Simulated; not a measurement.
## The 1T-PtS2 monolayer between two gates

How does the 1T-PtS2 monolayer take up charge from its gate?

Program: an electronic-structure code. Level of theory: plane-wave DFT, PBE-D3(BJ), built-in PAW. Results are calculated unless marked as measured.

## (1) Set-up

The cell holds 3 atoms: 2 S and 1 Pt. Cell: a = 3.570 Å, b = 3.570 Å, c = 35.014 Å, α = 90.0°, β = 90.0°, γ = 120.0°. Vacuum lies along c.

## (2) Relaxing the slab

The starting cell is a guess, so the in-plane lattice and the atoms are relaxed first, with the slab cut off from its images along the normal.

Input file input.yaml:

```yaml
crystal:
  lattice:
    - [3.57, 0.0, 0.0]
    - [-1.785, 3.0917106915, 0.0]
    - [0.0, 0.0, 35.0140863942]
  atoms:
    - { symbol: S, position: [0.6666666667, 0.3333333333, 0.4712389127] }
    - { symbol: Pt, position: [0.0, 0.0, 0.5] }
    - { symbol: S, position: [0.3333333333, 0.6666666667, 0.5287610873] }
  periodic: [true, true, false]
kpoints:
  mp_grid: { grid: [12, 12, 1] }
hamiltonian:
  xc: pbe
  dispersion: d3bj
scf:
  occupations: { method: fermi_dirac, width: 0.05 }
  convergence: { dr2_threshold: 1.0e-09 }
relax:
  f_tol: 0.004
  max_steps: 90
  cell: {}
output:
  write_potential: true
  write_density: true
  volumetric_format: npy
```

Command:

```sh
$ dft run input.yaml --threads 4 --pin off --max-ram 8192MiB --backend cpu --events-out ev --progress --plain --runs-dir out
```

Numbers of over 12 decimals in the logs are rounded to 6 here.

The log of the run:

```text
Warning: relax.cell: scf.convergence.dr2_threshold = 1e-9 eV is looser than the 2.07845082414e-10 eV advised for a relaxation that steers and ends on the stress (1e-10 eV for each atom of the cell: 3, times the square of relax.cell.stress_2d_tol = 0.05 N/m over 12.0 Å (the atoms' height at the walk's start and 5 Å past either face), 4.162e-2 GPa, over a crystal's default 0.05). What an SCF threshold leaves in a stress goes as its square root, and in the free energy as the threshold itself, and one threshold admits the most on a small cell: [figures from the program's tests cut] Set scf.convergence.dr2_threshold to 2.07845082414e-10 eV or tighter. [rest of the remark cut]
Engine: dft, x86_64-unknown-linux-gnu
Pseudopotentials: kind: paw
Pseudopotential: S, paw, valence charge 6, recommended cutoff 420 eV (normal), S.paw
Pseudopotential: Pt, paw, valence charge 18, recommended cutoff 420 eV (normal), Pt.paw
Functional definition: PBE
  parameter kappa = 0.804
  parameter beta = 0.066725
  exchange = pbe_x(kappa = kappa, mu = beta*pi^2/3)
  correlation = pbe_c(beta = beta)
Crystal: 3 atoms, lattice volume = 386.465 Å³
Basis set: ecut = 420 eV, 7455 PW (Γ), exchange–correlation on 48×48×480 points (8 copies of the dense FFT grid, shifted against one another)
Bands: 19, of which v1, the nominal top of the filled ones, is band 15 counted from 1 (14 counted from 0)
Symmetry: 12 space group operations
Space group: P-3m1 (ITA 164), of the structure as read, at distance tolerance 7.3e-5 Å
k-points: 19 of 144
Non-local potential: S, projectors of the file, l = 0: 2, l = 1: 2, l = 2: 2
Non-local potential: Pt, projectors of the file, l = 0: 3, l = 1: 2, l = 2: 2, l = 3: 1
PAW form: soft (Blöchl's): semilocal exchange-correlation on the pseudo side does not see the compensation charge
PAW one-centre angular grid: S, 110 points (default); XC on 64 Gauss nodes
PAW one-centre angular grid: Pt, 590 points (default); XC on 64 Gauss nodes
Initial density: superposition of atomic densities (neutral atoms: chi_scale 0, normalization atom), corrected by the library's trained network
Initial wavefunctions: pseudopotential atomic-orbital guess
Functional: x = pbe(κ = 0.804, μ = 0.219515), c = pbe(β = 0.066725)
SCF iter   1: F=—  HF=-14328.419077 eV  |F-HF|=—  |Δ(HF+E_count)|=         —  Δρ=1.89e-3  dr2=2.84e-2  ethr=1.77e-3  ⟨swp⟩=16.3  Hψ=3699  notcnv=0
preconditioner: auto → Resta (q_TF=auto, 1.782 Å⁻¹)  ε∞=1.8  [insulator: Δε(μ)=1.451 eV  Ē_g=10.134 eV  σ=0.050 eV  W_gap=1.00  n_scr=18 (ndim 8)  ℏωp=8.9 eV  f_vac=0.828  D(μ)=0.00/eV (n_scr^D=0)  ε∞_Penn≈1.8  vacuum switching on, ρ_ref=7.4e-3 e/Å³]
SCF iter   2: F=—  HF=-14328.412382 eV  |F-HF|=—  |Δ(HF+E_count)|=   6.69e-3  Δρ=1.06e-3  dr2=4.64e-3  ethr=9.47e-5  ⟨swp⟩=3.7  Hψ=998  notcnv=0
SCF iter   3: F=—  HF=-14328.412127 eV  |F-HF|=—  |Δ(HF+E_count)|=   2.55e-4  Δρ=5.17e-4  dr2=1.34e-3  ethr=1.55e-5  ⟨swp⟩=3.4  Hψ=860  notcnv=0
SCF iter   4: F=—  HF=-14328.412044 eV  |F-HF|=—  |Δ(HF+E_count)|=   8.28e-5  Δρ=1.95e-4  dr2=1.10e-4  ethr=4.46e-6  ⟨swp⟩=2.8  Hψ=598  notcnv=0
SCF iter   5: F=—  HF=-14328.412096 eV  |F-HF|=—  |Δ(HF+E_count)|=   5.14e-5  Δρ=4.49e-5  dr2=9.50e-6  ethr=3.68e-7  ⟨swp⟩=2.5  Hψ=672  notcnv=0
SCF iter   6: F=—  HF=-14328.412157 eV  |F-HF|=—  |Δ(HF+E_count)|=   6.11e-5  Δρ=7.22e-6  dr2=1.45e-7  ethr=3.17e-8  ⟨swp⟩=3.2  Hψ=802  notcnv=0
SCF iter   7: F=—  HF=-14328.412227 eV  |F-HF|=—  |Δ(HF+E_count)|=   7.04e-5  Δρ=1.29e-6  dr2=6.62e-9  ethr=4.85e-10  ⟨swp⟩=3.6  Hψ=907  notcnv=0
SCF iter   8: F=-14328.412227 eV  HF=-14328.412227 eV  |F-HF|=8.99e-10  |Δ(HF+E_count)|=   1.40e-9  Δρ=3.69e-7  dr2=5.54e-10  ethr=3.33e-12  ⟨swp⟩=13.4  Hψ=3318  notcnv=0
SCF 1 converged in 8 iterations: F = -14328.412227 eV  dr2 = 5.54e-10
  greatest PAW one-centre occupation: 1.000 electrons in one spin orbital (limit 2), on the Pt atom at site 1 (counted from 0), in its partial waves of l = 0
relax step   1: F+E_penalty+E_count = -14328.41222700 eV  Δ(F+E_penalty+E_count) = +0.000e0 eV  max|allowed force component| = 3.086e0 eV/Å  Δτ_max = 0.0000 Å  P = +9.832 N/m  Ω = 386.465 Å³  fix = [c, alpha, beta]  reactions: c +0.000 N/m  (8 SCF iters, accepted)
Crystal: 3 atoms, lattice volume = 387.405 Å³
Initial density: handed on by an earlier stage of this run
Initial wavefunctions: those handed on with the density
iter 1 solved again at ethr=2.58e-4 eV; its pass at ethr=3.10e-3 eV (dr2=7.74e-2 eV) is discarded
SCF iter   1: F=—  HF=-14329.079296 eV  |F-HF|=—  |Δ(HF+E_count)|=         —  Δρ=6.55e-3  dr2=8.53e-2  ethr=2.58e-4  ⟨swp⟩=2.4  Hψ=3312  notcnv=0
preconditioner: auto → Resta (q_TF=auto, 1.781 Å⁻¹)  ε∞=1.9  [insulator: Δε(μ)=1.716 eV  Ē_g=9.332 eV  σ=0.050 eV  W_gap=1.00  n_scr=18 (ndim 8)  ℏωp=8.8 eV  f_vac=0.818  D(μ)=0.00/eV (n_scr^D=0)  ε∞_Penn≈1.9  vacuum switching on, ρ_ref=6.3e-3 e/Å³]
SCF iter   2: F=—  HF=-14329.067591 eV  |F-HF|=—  |Δ(HF+E_count)|=   1.17e-2  Δρ=3.72e-3  dr2=3.57e-2  ethr=2.58e-4  ⟨swp⟩=2.4  Hψ=638  notcnv=0
SCF iter   3: F=—  HF=-14329.066377 eV  |F-HF|=—  |Δ(HF+E_count)|=   1.21e-3  Δρ=2.04e-3  dr2=2.00e-2  ethr=1.19e-4  ⟨swp⟩=3.2  Hψ=869  notcnv=0
SCF iter   4: F=—  HF=-14329.063115 eV  |F-HF|=—  |Δ(HF+E_count)|=   3.26e-3  Δρ=3.54e-4  dr2=2.60e-4  ethr=6.65e-5  ⟨swp⟩=2.8  Hψ=676  notcnv=0
SCF iter   5: F=—  HF=-14329.063136 eV  |F-HF|=—  |Δ(HF+E_count)|=   2.06e-5  Δρ=5.81e-5  dr2=1.08e-5  ethr=8.67e-7  ⟨swp⟩=3.6  Hψ=872  notcnv=0
SCF iter   6: F=—  HF=-14329.063090 eV  |F-HF|=—  |Δ(HF+E_count)|=   4.53e-5  Δρ=1.94e-5  dr2=1.54e-6  ethr=3.59e-8  ⟨swp⟩=3.1  Hψ=821  notcnv=0
SCF iter   7: F=—  HF=-14329.063154 eV  |F-HF|=—  |Δ(HF+E_count)|=   6.40e-5  Δρ=7.10e-6  dr2=1.66e-7  ethr=5.13e-9  ⟨swp⟩=3.1  Hψ=738  notcnv=0
SCF iter   8: F=—  HF=-14329.063154 eV  |F-HF|=—  |Δ(HF+E_count)|=   5.86e-9  Δρ=1.71e-6  dr2=1.04e-8  ethr=5.52e-10  ⟨swp⟩=2.9  Hψ=805  notcnv=0
SCF iter   9: F=-14329.063154 eV  HF=-14329.063154 eV  |F-HF|=7.62e-10  |Δ(HF+E_count)|=   1.98e-9  Δρ=1.68e-7  dr2=7.74e-11  ethr=3.33e-12  ⟨swp⟩=10.5  Hψ=3433  notcnv=0
SCF 2 converged in 9 iterations: F = -14329.063154 eV  dr2 = 7.74e-11
relax step   2: F+E_penalty+E_count = -14329.06315431 eV  Δ(F+E_penalty+E_count) = -6.509e-1 eV  max|allowed force component| = 2.093e-1 eV/Å  Δτ_max = 0.1998 Å  P = -0.403 N/m  Ω = 387.405 Å³  energy of the carried Pulay correction = -3.281e-5 eV  fix = [c, alpha, beta]  reactions: c +0.000 N/m  (9 SCF iters, accepted)
Crystal: 3 atoms, lattice volume = 381.724 Å³
Basis set: ecut = 420 eV, 7383 PW (Γ), exchange–correlation on 48×48×480 points (8 copies of the dense FFT grid, shifted against one another)
iter 1 solved again at ethr=8.72e-6 eV; its pass at ethr=3.10e-3 eV (dr2=2.62e-3 eV) is discarded
SCF iter   1: F=—  HF=-14329.073370 eV  |F-HF|=—  |Δ(HF+E_count)|=         —  Δρ=1.22e-3  dr2=2.41e-3  ethr=8.72e-6  ⟨swp⟩=3.3  Hψ=3175  notcnv=0
preconditioner: auto → Resta (q_TF=auto, 1.786 Å⁻¹)  ε∞=1.9  [insulator: Δε(μ)=1.813 eV  Ē_g=9.295 eV  σ=0.050 eV  W_gap=1.00  n_scr=18 (ndim 8)  ℏωp=8.9 eV  f_vac=0.818  D(μ)=0.00/eV (n_scr^D=0)  ε∞_Penn≈1.9  vacuum switching on, ρ_ref=6.3e-3 e/Å³]
SCF iter   2: F=—  HF=-14329.073106 eV  |F-HF|=—  |Δ(HF+E_count)|=   2.64e-4  Δρ=5.97e-4  dr2=7.54e-4  ethr=8.02e-6  ⟨swp⟩=2.9  Hψ=593  notcnv=0
SCF iter   3: F=—  HF=-14329.073096 eV  |F-HF|=—  |Δ(HF+E_count)|=   1.02e-5  Δρ=3.71e-4  dr2=5.69e-4  ethr=2.51e-6  ⟨swp⟩=3.4  Hψ=733  notcnv=0
SCF iter   4: F=—  HF=-14329.073008 eV  |F-HF|=—  |Δ(HF+E_count)|=   8.78e-5  Δρ=4.51e-5  dr2=4.34e-6  ethr=1.90e-6  ⟨swp⟩=2.6  Hψ=537  notcnv=0
SCF iter   5: F=—  HF=-14329.072901 eV  |F-HF|=—  |Δ(HF+E_count)|=   1.08e-4  Δρ=1.85e-5  dr2=7.60e-7  ethr=1.45e-8  ⟨swp⟩=3.4  Hψ=854  notcnv=0
SCF iter   6: F=—  HF=-14329.072966 eV  |F-HF|=—  |Δ(HF+E_count)|=   6.51e-5  Δρ=2.43e-6  dr2=1.43e-8  ethr=2.53e-9  ⟨swp⟩=3.4  Hψ=831  notcnv=0
SCF iter   7: F=-14329.072966 eV  HF=-14329.072966 eV  |F-HF|=1.62e-9  |Δ(HF+E_count)|=   4.21e-9  Δρ=6.58e-7  dr2=9.20e-10  ethr=3.33e-12  ⟨swp⟩=10.1  Hψ=3391  notcnv=0
SCF 3 converged in 7 iterations: F = -14329.072966 eV  dr2 = 9.20e-10
relax step   3: F+E_penalty+E_count = -14329.07296562 eV  Δ(F+E_penalty+E_count) = -9.811e-3 eV  max|allowed force component| = 1.640e-2 eV/Å  Δτ_max = 0.0325 Å  P = -0.253 N/m  Ω = 381.724 Å³  energy of the carried Pulay correction = +1.667e-4 eV  fix = [c, alpha, beta]  reactions: c -0.000 N/m  (7 SCF iters, accepted)
[...]
relax step   4: F+E_penalty+E_count = -14329.07326970 eV  Δ(F+E_penalty+E_count) = -3.041e-4 eV  max|allowed force component| = 1.045e-2 eV/Å  Δτ_max = 0.0026 Å  P = -0.065 N/m  Ω = 380.555 Å³  energy of the carried Pulay correction = +2.082e-4 eV  fix = [c, alpha, beta]  reactions: c -0.000 N/m  (7 SCF iters, accepted)
[...]
relax step   5: F+E_penalty+E_count = -14329.07329384 eV  Δ(F+E_penalty+E_count) = -2.414e-5 eV  max|allowed force component| = 9.525e-4 eV/Å  Δτ_max = 0.0001 Å  P = -0.002 N/m  Ω = 380.316 Å³  energy of the carried Pulay correction = +2.166e-4 eV  fix = [c, alpha, beta]  reactions: c -0.000 N/m  (5 SCF iters, accepted)
Initial wavefunctions: pseudopotential atomic-orbital guess (no wavefunctions were taken with the density)
iter 1 solved again at ethr=3.76e-7 eV; its pass at ethr=3.10e-3 eV (dr2=1.13e-4 eV) is discarded
SCF iter   1: F=—  HF=-14329.073162 eV  |F-HF|=—  |Δ(HF+E_count)|=         —  Δρ=1.17e-5  dr2=8.78e-8  ethr=3.76e-7  ⟨swp⟩=5.2  Hψ=4907  notcnv=0
eigensolver tolerance schedule: the retry pair's looser diagonalisation over-reported the residual by 1283.45 of it (diagonalisation noise at 0.18 of the residual, at the tolerance the schedule requests for it); recorded, not acted on — ethr = c·dr2/N_el stays at c = 1.0e-1
preconditioner: auto → Resta (q_TF=auto, 1.787 Å⁻¹)  ε∞=1.9  [insulator: Δε(μ)=1.821 eV  Ē_g=9.309 eV  σ=0.050 eV  W_gap=1.00  n_scr=18 (ndim 8)  ℏωp=8.9 eV  f_vac=0.818  D(μ)=0.00/eV (n_scr^D=0)  ε∞_Penn≈1.9  vacuum switching on, ρ_ref=6.3e-3 e/Å³]
SCF iter   2: F=—  HF=-14329.073117 eV  |F-HF|=—  |Δ(HF+E_count)|=   4.52e-5  Δρ=6.24e-6  dr2=2.67e-8  ethr=2.93e-10  ⟨swp⟩=4.9  Hψ=1286  notcnv=0
SCF iter   3: F=—  HF=-14329.073117 eV  |F-HF|=—  |Δ(HF+E_count)|=   1.31e-8  Δρ=2.24e-6  dr2=2.35e-8  ethr=8.91e-11  ⟨swp⟩=3.1  Hψ=752  notcnv=0
SCF iter   4: F=—  HF=-14329.073117 eV  |F-HF|=—  |Δ(HF+E_count)|=   2.82e-9  Δρ=5.04e-7  dr2=1.03e-9  ethr=3.33e-12  ⟨swp⟩=16.3  Hψ=3836  notcnv=0
SCF iter   5: F=-14329.073117 eV  HF=-14329.073117 eV  |F-HF|=4.11e-10  |Δ(HF+E_count)|=  2.80e-10  Δρ=1.79e-7  dr2=3.47e-11  ethr=3.33e-12  ⟨swp⟩=9.8  Hψ=2359  notcnv=0
SCF 6 converged in 5 iterations: F = -14329.073117 eV  dr2 = 3.47e-11
relax step   6: F+E_penalty+E_count = -14329.07311713 eV  Δ(F+E_penalty+E_count) = +1.767e-4 eV  max|allowed force component| = 8.639e-4 eV/Å  Δτ_max = 0.0000 Å  P = -0.006 N/m  Ω = 380.316 Å³  fix = [c, alpha, beta]  reactions: c -0.000 N/m  stress off target by 5.88e-3 N/m on what of the cell is left free  SCF on the basis re-selected at this cell (its energy is not comparable with the rows above)  (5 SCF iters)
basis re-selected at this cell: Δ(F+E_penalty+E_count) = +1.767e-4 eV, ΔP = -0.004 N/m vs the last step (what re-selecting the basis moved, of the pressure what is left beyond the Pulay correction that the steps carried, after the strain that the cell walked since its last selection, with what the two solves' SCF thresholds leave and, on support functions, any second-order correction that the steps lacked; it is no m [...]
WARN: The output density's exchange-correlation potential varies sharply where the density is thin. Do not read a vacuum level from v_tot or v_xc, or from such a field of the output density. On a cell that repeats whose density bears no net charge and no dipole along the vacuum's axis use v_es (v_loc + v_h of the components); under efield.dipole_correction with no amplitude use v_es + v_field, which holds any externa [...]
SCF converged after 5 iterations
Free energy (F): -14329.073117 eV
Harris-Foulkes:  -14329.073117 eV  (|F-HF|=4.11e-10)
Internal energy: -14329.073117 eV  (E = F + TS)
E sigma→0 (E₀):  -14329.073117 eV
Fermi energy:    -5.422159 eV
--- Per-component energies (eV) ---
  E_band       = -807.649780
  E_kinetic    = 849.612753
  E_local      = -60025.666490  (includes V_loc(G=0)·N_el)
  E_nonlocal   = 255.108798
  E_hartree    = 29444.046221
  E_xc         = -455.601479
  E_vxc        = -477.172160  (∫ρ·V_xc dr)
  E_paw        = -10653.848194  (= ΣΔE_a)
  E_vpaw       = -297.625676  (= ΣTr[D̂ρ^β])
  E_aug_tail   = 0.000193  (compensation charges beyond the density's cutoff)
  E_ewald      = 26258.102542
  E_disp       = -0.827460  (pairwise vdW)
  E_smearing   = -0.000000  (= −TS)
  E_closure    = -0.000000  (closes the sum)
  Σ components = -14329.073117   (vs F -14329.073117, Δ=0.00e0)
--- Forces (eV/Å), atoms counted from 1 ---
  atom   1  S      0.00000000     0.00000000     0.00086392
  atom   2  Pt     0.00000000     0.00000000     0.00000000
  atom   3  S     -0.00000000    -0.00000000    -0.00086392
  max |Σ_I F_I| component: 2.31e-18 eV/Å
--- 2D stress c σ (N/m, compression-positive) ---
       -0.005884      -0.000000       0.000000
       -0.000000      -0.005884       0.000000
        0.000000       0.000000      -0.000000
  P = ½ c Tr σ = -0.0059 N/m
--- Band table (eV; the first three rows and the last of 19) ---
  k-point 0: bands = [... 11 lower, -7.1697, -7.0589, -6.5895, -6.5895, -3.1020, -3.1020, -0.9141, -0.5595]
  k-point 1: bands = [... 11 lower, -7.5520, -6.9240, -6.5454, -6.4271, -3.5302, -3.2197, -0.7090, -0.3866]
  k-point 2: bands = [... 11 lower, -8.0785, -6.6542, -6.5211, -6.3671, -4.2770, -3.4397, -0.2275, -0.0369]
  k-point 18: bands = [... 11 lower, -8.8121, -8.6468, -7.0441, -7.0441, -4.1717, -4.1717, 0.5279, 2.6074]
  the weakly bound empty levels are not read free of the cell's end (no_gap_told)
--- Relaxed structure (5 steps of the walk, 5 accepted, 1 SCFs on fresh bases) ---
  F+E_penalty+E_count = -14329.07311713 eV   max|allowed force component| = 8.639e-4 eV/Å   (the final SCF, on the basis selected at the relaxed cell)
  cell:  # Å, volume = 380.3160 Å³
    - [3.541487, 0.0, 0]
    - [-1.770743, 3.067017, 0]
    - [0, 0, 35.0140863942]
  atoms:
    - { symbol: S, position: [0.666667, 0.333333, 0.464533] }
    - { symbol: Pt, position: [0, 0, 0.500000] }
    - { symbol: S, position: [0.333333, 0.666667, 0.535467] }
```

It took 44 s on 4 threads of Intel Xeon at 2.50GHz (Skylake/Cascade Lake), shared host; peak memory 0.71 GiB.

The steps of the relaxation:

| step | energy less that of the first step (eV) | largest force component (eV/Å) | volume (Å³) |
| --- | --- | --- | --- |
| 1 | 0.0000 | 3.0862 | 386.46 |
| 2 | -0.6509 | 0.2093 | 387.40 |
| 3 | -0.6607 | 0.0164 | 381.72 |
| 4 | -0.6610 | 0.0105 | 380.56 |
| 5 | -0.6611 | 0.0010 | 380.32 |
| 6* | -0.6609 | 0.0009 | 380.32 |

Relaxation steps marked * repeat the geometry before them on a plane-wave basis chosen anew for their cell, so energy and pressure can jump there.

The run keeps the 12 symmetry operations that it works with, so distortions that break them were not tested.

| cell as run | before | after | change |
| --- | --- | --- | --- |
| a (Å) | 3.570 | 3.541 | -0.8 % |
| b (Å) | 3.570 | 3.541 | -0.8 % |

The atoms that moved most (Å, along periodic axes as changes of fractional coordinates times the final cell, across vacuum about the mean position):

| atom | dx | dy | dz | length |
| --- | --- | --- | --- | --- |
| S3 | 0.000 | 0.000 | 0.235 | 0.235 |
| S1 | 0.000 | 0.000 | -0.235 | 0.235 |

The relaxed structure:

```cif
data_structure
_symmetry_space_group_name_H-M 'P 1'
_symmetry_Int_Tables_number 1
_cell_length_a 3.5415
_cell_length_b 3.5415
_cell_length_c 35.0141
_cell_angle_alpha 90.000
_cell_angle_beta 90.000
_cell_angle_gamma 120.000
_cell_volume 380.32
loop_
_atom_site_label
_atom_site_type_symbol
_atom_site_fract_x
_atom_site_fract_y
_atom_site_fract_z
_atom_site_occupancy
S1 S 0.66667 0.33333 0.46453 1
Pt2 Pt 0.00000 0.00000 0.50000 1
S3 S 0.33333 0.66667 0.53547 1
```

The lattice constant a goes from 3.570 to 3.541 Å.

[end of part 1 of 4]

[Logs are printed without paths, hosts, clocks, repeated set-up lines and the standing remarks that a program may print on its own settings, such as how far it seeks lower states.]

[Hosts, paths, dates, database ids (printed as entryN), source tags and the programs' standing remarks are cut or masked in the printed files.]

[Maps of the electrostatic potential energy from the program leave out the sawtooth potential of an applied field or a dipole correction, so their vacuum need not be flat; planar profiles and work functions include it.]
